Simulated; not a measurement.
# One crystal, many levels of theory: SnS2/SnS2 (1T multilayer)

What gap does each level of theory give for SnS2/SnS2 (1T multilayer), and in what time?

Main program and level: unnamed code; density functionals, hybrids and G0W0, plane waves, PAW.

### Step 1. The starting structure

The cell holds 6 atoms: 2 Sn and 4 S. Its edges and angles: a = 3.669 Å, b = 3.669 Å, c = 40.700 Å, α = 90.0°, β = 90.0°, γ = 120.0°. Regions: layer 1 (SnS2), 3 atoms (1 Sn and 2 S); layer 2 (SnS2), 3 atoms (1 Sn and 2 S). Vacuum lies along c.

The structure was relaxed with PBE-D3(BJ). At the settings of the band run the largest force is still 0.09 eV/Å. The runs that relaxed it are not among those shown. The Coulomb interaction is cut off across the vacuum.

The logs state that the PAW files were generated under PBE.

### Step 2. PBE on the 6×6×1 mesh

Levels along a band path and on the mesh show where this functional puts the band edges.

This step: DFT, PBE, plane waves, PAW; PAW set soft_1.

Contents of input.yaml:

```yaml
crystal:
  lattice:
    - [3.6694479733, 0.0, 0.0]
    - [-1.8347239866, 3.1778351627, 0.0]
    - [0.0, 0.0, 40.7]
  atoms:
    - { symbol: Sn, position: [0.0, 0.0, 0.4286956786] }
    - { symbol: S, position: [0.3333333333, 0.6666666667, 0.4650319667] }
    - { symbol: S, position: [0.6666666667, 0.3333333333, 0.3923029132] }
    - { symbol: Sn, position: [0.0, 0.0, 0.5713043214] }
    - { symbol: S, position: [0.3333333333, 0.6666666667, 0.6076970868] }
    - { symbol: S, position: [0.6666666667, 0.3333333333, 0.5349680333] }
  periodic: [true, true, false]
kpoints:
  mp_grid: { grid: [6, 6, 1] }
  band_path:
    path:
      - [0, 0, 0]
      - [0.5, 0, 0]
      - [0.3333333333333, 0.3333333333333, 0]
      - [0, 0, 0]
    npoints: 10
hamiltonian:
  xc: pbe
  pseudopotentials: { kind: paw, paw: { folder: soft_1 } }
scf:
  occupations: { method: fermi_dirac, width: 0.02 }
  n_extra_bands: 6
output:
  eigenvalues: true
  forces: true
  stress: true
  write_density: true
  write_potential: true
  elf: true
  volumetric_format: npy
```

On the command line:

```
> dft run input.yaml --threads 3 --pin off --max-ram 92160MiB --backend cuda --events-out ev --progress --plain --runs-dir out --devices 1 --max-vram 13GiB
```

Numbers of over 12 decimals in the logs are rounded to 6 here.

Output:

```text
scf.n_extra_bands = 6 over 26 filled bands (N_el = 52.0): the run solves 32 bands
GPUs: using 1 of 1 available (devices: 1).
Engine: dft, x86_64-unknown-linux-gnu
Pseudopotentials: kind: paw
Pseudopotential: Sn, paw, valence charge 14, recommended cutoff 420 eV (normal), soft_1/Sn.paw
Pseudopotential: S, paw, valence charge 6, recommended cutoff 420 eV (normal), soft_1/S.paw
Functional definition: PBE
  parameter kappa = 0.804
  parameter beta = 0.066725
  exchange = pbe_x(kappa = kappa, mu = beta*pi^2/3)
  correlation = pbe_c(beta = beta)
device memory: the entry about to start is reckoned to put 5.9 GiB on a device that reports 49.1 GiB free (of which the cap on the GPU budget leaves the run 13.0 GiB)
GPU FFT provider: cuFFT
GPU libraries: cuBLAS 13.8.2, cuFFT 12.4.0, cuSOLVER 12.3.4
Crystal: 6 atoms, lattice volume = 474.599 Å³
Basis set: ecut = 420 eV, 9221 PW (Γ), exchange–correlation on 50×50×576 points (8 copies of the dense FFT grid, shifted against one another)
Bands: 32, of which v1, the nominal top of the filled ones, is band 26 counted from 1 (25 counted from 0)
Symmetry: 12 space group operations
Space group: P-3m1 (ITA 164), of the structure as read, at distance tolerance 7.8e-5 Å
k-points: 7 of 36
Non-local potential: Sn, projectors of the file, l = 0: 2, l = 1: 2, l = 2: 2, l = 3: 1
Non-local potential: S, projectors of the file, l = 0: 2, l = 1: 2, l = 2: 1
PAW form: soft (Blöchl's): semilocal exchange-correlation on the pseudo side does not see the compensation charge
PAW one-centre angular grid: Sn, 590 points (default); XC on 64 Gauss nodes
PAW one-centre angular grid: S, 110 points (default); XC on 64 Gauss nodes
Initial density: superposition of atomic densities (neutral atoms: chi_scale 0, normalization atom)
Initial wavefunctions: pseudopotential atomic-orbital guess
GPU buffer pool allocated for 180000 grid points (all kernels)
GPU transforms: local potential and band sums: pruned to the plane-wave sphere, on 25×25×288
Functional: x = pbe(κ = 0.804, μ = 0.219515), c = pbe(β = 0.066725)
SCF iter   1: F=—  HF=-15660.062102 eV  |F-HF|=—  |Δ(HF+E_count)|=         —  Δρ=2.18e-2  dr2=3.57e0  ethr=3.10e-3  ⟨swp⟩=18.1  Hψ=1928  notcnv=0
preconditioner: auto → Resta (q_TF=auto, 1.887 Å⁻¹)  ε∞=1.7  [insulator: Δε(μ)=1.998 eV  Ē_g=15.122 eV  σ=0.020 eV  W_gap=1.00  n_scr=24 (ndim 8)  ℏωp=12.3 eV  f_vac=0.692  D(μ)=0.00/eV (n_scr^D=0)  ε∞_Penn≈1.7  vacuum switching on, ρ_ref=1.7e-2 e/Å³]
SCF iter   2: F=—  HF=-15659.075897 eV  |F-HF|=—  |Δ(HF+E_count)|=   9.86e-1  Δρ=9.05e-3  dr2=3.39e-1  ethr=3.10e-3  ⟨swp⟩=5.0  Hψ=631  notcnv=0  defer=13
SCF iter   3: F=—  HF=-15659.033110 eV  |F-HF|=—  |Δ(HF+E_count)|=   4.28e-2  Δρ=4.34e-3  dr2=6.39e-2  ethr=6.53e-4  ⟨swp⟩=4.0  Hψ=438  notcnv=0  defer=13
SCF iter   4: F=—  HF=-15659.033307 eV  |F-HF|=—  |Δ(HF+E_count)|=   1.97e-4  Δρ=1.19e-3  dr2=1.49e-2  ethr=1.23e-4  ⟨swp⟩=3.7  Hψ=450  notcnv=0  defer=13
SCF iter   5: F=—  HF=-15659.037807 eV  |F-HF|=—  |Δ(HF+E_count)|=   4.50e-3  Δρ=1.03e-3  dr2=4.26e-2  ethr=2.86e-5  ⟨swp⟩=5.0  Hψ=478  notcnv=0  defer=13  recentre
SCF iter   6: F=—  HF=-15659.032922 eV  |F-HF|=—  |Δ(HF+E_count)|=   4.88e-3  Δρ=3.38e-4  dr2=1.00e-3  ethr=2.86e-5  ⟨swp⟩=4.0  Hψ=377  notcnv=0  defer=13
SCF iter   7: F=—  HF=-15659.032953 eV  |F-HF|=—  |Δ(HF+E_count)|=   3.06e-5  Δρ=9.03e-5  dr2=1.30e-4  ethr=1.92e-6  ⟨swp⟩=3.3  Hψ=436  notcnv=0  defer=13
SCF iter   8: F=—  HF=-15659.032963 eV  |F-HF|=—  |Δ(HF+E_count)|=   1.00e-5  Δρ=3.98e-5  dr2=1.96e-5  ethr=2.51e-7  ⟨swp⟩=2.6  Hψ=370  notcnv=0  defer=13
SCF iter   9: F=—  HF=-15659.033129 eV  |F-HF|=—  |Δ(HF+E_count)|=   1.66e-4  Δρ=1.90e-5  dr2=4.66e-6  ethr=3.77e-8  ⟨swp⟩=3.0  Hψ=445  notcnv=0  defer=13
SCF iter  10: F=—  HF=-15659.033129 eV  |F-HF|=—  |Δ(HF+E_count)|=   6.74e-7  Δρ=9.49e-6  dr2=1.16e-6  ethr=8.96e-9  ⟨swp⟩=2.7  Hψ=408  notcnv=0  defer=13
SCF iter  11: F=-15659.033128 eV  HF=-15659.033128 eV  |F-HF|=1.18e-8  |Δ(HF+E_count)|=   1.23e-7  Δρ=1.55e-6  dr2=1.51e-8  ethr=1.92e-10  ⟨swp⟩=28.9  Hψ=3094  notcnv=0
SCF 1 converged in 11 iterations: F = -15659.033128 eV  dr2 = 1.51e-8
[...]
device memory: the entry about to start is reckoned to put 4.0 GiB on a device that reports 43.0 GiB free (of which the cap on the GPU budget leaves the run 13.0 GiB)
NSCF: frozen V_eff on 31 k-points
SCF converged after 11 iterations
Free energy (F): -15659.033128 eV
Harris-Foulkes:  -15659.033128 eV  (|F-HF|=1.18e-8)
Internal energy: -15659.033128 eV  (E = F + TS)
E sigma→0 (E₀):  -15659.033128 eV
Fermi energy:    -5.971483 eV
--- Per-component energies (eV) ---
  E_band       = -918.570694
  E_kinetic    = 757.796132
  E_local      = -141501.814371  (includes V_loc(G=0)·N_el)
  E_nonlocal   = 428.751403
  E_hartree    = 70288.847006
  E_xc         = -604.570490
  E_vxc        = -488.045127  (∫ρ·V_xc dr)
  E_paw        = -11178.214921  (= ΣΔE_a)
  E_vpaw       = -692.956970  (= ΣTr[D̂ρ^β])
  E_aug_tail   = 0.000589  (compensation charges beyond the density's cutoff)
  E_ewald      = 66150.171524
  E_smearing   = -0.000000  (= −TS)
  E_closure    = 0.000000  (closes the sum)
  Σ components = -15659.033128   (vs F -15659.033128, Δ=0.00e0)
--- Forces (eV/Å), atoms counted from 1 ---
  atom   1  Sn    -0.00000000     0.00000000    -0.06693036
  atom   2  S     -0.00000000     0.00000000    -0.02512756
  atom   3  S      0.00000000    -0.00000000    -0.08854441
  atom   4  Sn     0.00000000    -0.00000000     0.06693036
  atom   5  S     -0.00000000     0.00000000     0.08854441
  atom   6  S      0.00000000    -0.00000000     0.02512756
  max |Σ_I F_I| component: 3.56e-17 eV/Å
--- 2D stress c σ (N/m, compression-positive) ---
        2.416338      -0.000000       0.000000
       -0.000000       2.416338       0.000000
        0.000000       0.000000       0.000000
  P = ½ c Tr σ = 2.4163 N/m
--- Band table (eV; the first three rows and the last of 7) ---
  k-point 0: bands = [... 22 lower, -6.9276, -6.9276, -6.8513, -6.8513, -4.5600, -3.9085, -2.9592, -2.9228, ... 2 higher]
  k-point 1: bands = [... 22 lower, -7.6883, -6.9201, -6.8653, -6.7394, -3.9406, -3.7450, -2.1458, -1.9347, ... 2 higher]
  k-point 2: bands = [... 22 lower, -7.4796, -7.0595, -7.0505, -6.8640, -4.8181, -4.5408, -1.9033, -1.7706, ... 2 higher]
  k-point 6: bands = [... 22 lower, -7.7313, -7.7313, -7.1411, -7.1411, -4.4157, -3.8543, -0.9773, -0.9773, ... 2 higher]
```

Run time: 9 s. Hardware: 1 × NVIDIA H100 80GB HBM3 (shared by 6 runs) with 3 threads of AMD EPYC 7R13 (Zen 3), shared host; peak memory 1.1 GiB.

This step gave:

```yaml
filled_bands: 26
gap: 1.519 eV
valence_top_at: k = (0.150, 0.000, 0.000)
conduction_bottom_at: M
least_direct_gap: 1.734 eV
cell_height: 40.70 Å
thickness_between_outer_atoms: 8.767 Å
ionisation_potential_top_face: 6.739 eV
electron_affinity_top_face: 5.220 eV
```

Over mesh and path the gap is 1.519 eV, from k = (0.150, 0.000, 0.000) to k = (0.500, 0.000, 0.000). The least direct gap found is 1.734 eV, at k = (0.500, 0.000, 0.000).

### Step 3. PBE+SOC on the 6×6×1 mesh

This run has two-component orbitals with spin-orbit coupling.

This step: DFT, PBE with spin-orbit coupling, plane waves, PAW; PAW set soft_1.

Changes to input.yaml since step 2:

```diff
@@ -17,13 +17,16 @@
     path:
-      - [0, 0, 0]
-      - [0.5, 0, 0]
-      - [0.3333333333333, 0.3333333333333, 0]
-      - [0, 0, 0]
-    npoints: 10
+      - [0.0, 0.0, 0.0]
+      - [0.5, 0.0, 0.0]
+      - [0.3333333333, 0.3333333333, 0.0]
+      - [0.15, 0.0, 0.0]
+    npoints: 1
 hamiltonian:
   xc: pbe
-  pseudopotentials: { kind: paw, paw: { folder: soft_1 } }
+  pseudopotentials: { kind: paw_fr, paw: { folder: soft_1 } }
 scf:
-  occupations: { method: fermi_dirac, width: 0.02 }
-  n_extra_bands: 6
+  occupations: { method: fixed }
+  n_extra_bands: 12
+magnetization:
+  noncollinear: true
+  spin_orbit: true
 output:
@@ -32,5 +35 @@
   stress: true
-  write_density: true
-  write_potential: true
-  elf: true
-  volumetric_format: npy
```

Output:

```text
[...]
GPUs: using 1 of 1 available (devices: 1).
[...]
non-collinear run that drives no moment, with spin-orbit: no starting moment large enough to seed its density (crystal.atoms[].spin), no starting occupations that ask for one, no magnetisation constraint and no magnetic field, so the semilocal B_xc is pinned to zero
[...]
GPU FFT provider: cuFFT
GPU libraries: cuBLAS 13.8.2, cuFFT 12.4.0, cuSOLVER 12.3.4
Crystal: 6 atoms, lattice volume = 474.599 Å³
Basis set: ecut = 420 eV, 9221 PW (Γ), exchange–correlation on 50×50×576 points (8 copies of the dense FFT grid, shifted against one another)
Bands: 64, of which v1, the nominal top of the filled ones, is band 52 counted from 1 (51 counted from 0)
Symmetry: 12 space group operations + 12 with time reversal
[...]
k-points: 7 of 36
[...]
atom   2  S     -0.00000000     0.00000000    -0.02868144
  atom   3  S      0.00000000    -0.00000000    -0.08501457
  atom   4  Sn     0.00000000    -0.00000000     0.06675334
  atom   5  S      0.00000000     0.00000000     0.08501457
  atom   6  S      0.00000000    -0.00000000     0.02868144
  max |Σ_I F_I| component: 4.60e-17 eV/Å
--- 2D stress c σ (N/m, compression-positive) ---
        2.377693      -0.000000       0.000000
       -0.000000       2.377693       0.000000
        0.000000       0.000000       0.000000
  P = ½ c Tr σ = 2.3777 N/m
--- Band table (eV; the first three rows and the last of 7) ---
  k-point 0: bands = [... 48 lower, -6.8723, -6.8723, -6.8259, -6.8259, -4.5541, -4.5541, -3.9030, -3.9030, ... 8 higher]
  k-point 1: bands = [... 48 lower, -6.8613, -6.8613, -6.7343, -6.7343, -3.9382, -3.9382, -3.7418, -3.7418, ... 8 higher]
  k-point 2: bands = [... 48 lower, -7.0457, -7.0457, -6.8595, -6.8595, -4.8136, -4.8136, -4.5376, -4.5376, ... 8 higher]
  k-point 6: bands = [... 48 lower, -7.1461, -7.1461, -7.1332, -7.1332, -4.4111, -4.4111, -3.8495, -3.8495, ... 8 higher]
[key lines of the parts left out:]
SCF converged after 11 iterations
Magnetization: |M| = 0.0000 μB,  M = (+0.0000, +0.0000, +0.0000) μB
Free energy (F): -15663.326837 eV
Fermi energy:    -6.734256 eV
```

The job ended after 13 s (1 × NVIDIA H100 80GB HBM3 (shared by 6 runs) with 3 threads; peak memory 1.1 GiB).

Numbers from this step:

| Quantity | Value |
| --- | --- |
| gap | 1.520 eV |
| valence top at | k = (0.150, 0.000, 0.000) |
| conduction bottom at | M |
| least direct gap | 1.737 eV |
| cell height | 40.70 Å |
| thickness between outer atoms | 8.767 Å |
| ionisation potential (top face) | 6.734 eV |
| electron affinity (top face) | 5.214 eV |

Over mesh and listed points the gap is 1.520 eV, from k = (0.150, 0.000, 0.000) to k = (0.500, 0.000, 0.000). The least direct gap found is 1.737 eV, at k = (0.500, 0.000, 0.000). PBE+SOC against PBE: 1.520 − 1.519 = +0.001 eV, with the same mesh, set of files (read in its fully relativistic form for the spin-orbit run) and cutoff, and both edges at the same k points. The spin-orbit run sees mesh and listed points alone, so its gap is an upper bound: the coupling can move an edge off these points, and the change over the zone, its sign included where it is small, is not known.

### Step 4. HSE06 on the 6×6×1 mesh

HSE06 mixes in a quarter of exact exchange at short range.

This step: DFT, HSE06, plane waves, PAW; PAW set soft_1.

Changes to input.yaml since step 3:

```diff
@@ -23,13 +23,8 @@
 hamiltonian:
-  xc: pbe
-  pseudopotentials: { kind: paw_fr, paw: { folder: soft_1 } }
+  xc: hse06
+  pseudopotentials: { kind: paw, paw: { folder: soft_1 } }
 scf:
   occupations: { method: fixed }
-  n_extra_bands: 12
-magnetization:
-  noncollinear: true
-  spin_orbit: true
+  n_extra_bands: 6
 output:
   eigenvalues: true
-  forces: true
-  stress: true
```

Output:

```text
[...]
GPUs: using 1 of 1 available (devices: 1).
[...]
davidson cushion auto → on  (no smearing: the cushion is to keep the highest requested band from converging to the state above it; pin scf.eigensolver.cushion to override)
[...]
GPU FFT provider: cuFFT
GPU libraries: cuBLAS 13.8.2, cuFFT 12.4.0, cuSOLVER 12.3.4
Crystal: 6 atoms, lattice volume = 474.599 Å³
Basis set: ecut = 420 eV, 9221 PW (Γ)
[...]
k-point 0: bands = [... 22 lower, -7.5631, -7.5631, -7.4803, -7.4803, -4.2822, -3.6128, -2.6651, -2.6252, ... 2 higher]
  k-point 1: bands = [... 22 lower, -8.4312, -7.6154, -7.4949, -7.3587, -3.6370, -3.4217, -1.7951, -1.5633, ... 2 higher]
  k-point 2: bands = [... 22 lower, -8.2319, -7.7647, -7.6993, -7.4975, -4.5955, -4.2990, -1.5326, -1.4070, ... 2 higher]
  k-point 6: bands = [... 22 lower, -8.4820, -8.4820, -7.8421, -7.8421, -4.1468, -3.5169, -0.5466, -0.5466, ... 2 higher]
  the weakly bound empty levels are not read free of the cell's end (exact_exchange)
[key lines of the parts left out:]
Free energy (F): -15669.452822 eV
Fermi energy:    -7.358743 eV
```

Wall time 33 s (1 × NVIDIA H100 80GB HBM3 (shared by 6 runs) with 3 threads); peak memory 1.7 GiB; 47 s of CPU time.

Numbers from this step:

| Item | Value |
| --- | --- |
| gap | 2.335 eV |
| valence top at | k = (0.150, 0.000, 0.000) |
| conduction bottom at | M |
| least direct gap | 2.575 eV |
| ionisation potential (top face) | 7.358 eV |
| electron affinity (top face) | 5.023 eV |
| exact-exchange fraction | 0.25 |

Over mesh and listed points the gap is 2.335 eV, from k = (0.150, 0.000, 0.000) to k = (0.500, 0.000, 0.000). The least direct gap found is 2.575 eV, at k = (0.500, 0.000, 0.000). HSE06 against PBE: 2.335 − 1.519 = +0.816 eV, with the same mesh, files and cutoff, and both edges at the same k points.

(Continued in part 2 of 2.)

[Paths, hosts, dates, memory and timing lines, banners, echoed tables and standing remarks are left out of the program output.]

[Logs are printed without paths, hosts, clocks, repeated set-up lines and the standing remarks that a program may print on its own settings, such as how far it seeks lower states.]

[Runs of the session that timed out or met a known fault of the program may be left out.]

[Cells called generated may have been cut or substituted from an entry of the Crystallography Open Database or the Materials Project.]

[Hosts, paths, dates, database ids (printed as entryN), source tags and the programs' standing remarks are cut or masked in the printed files.]
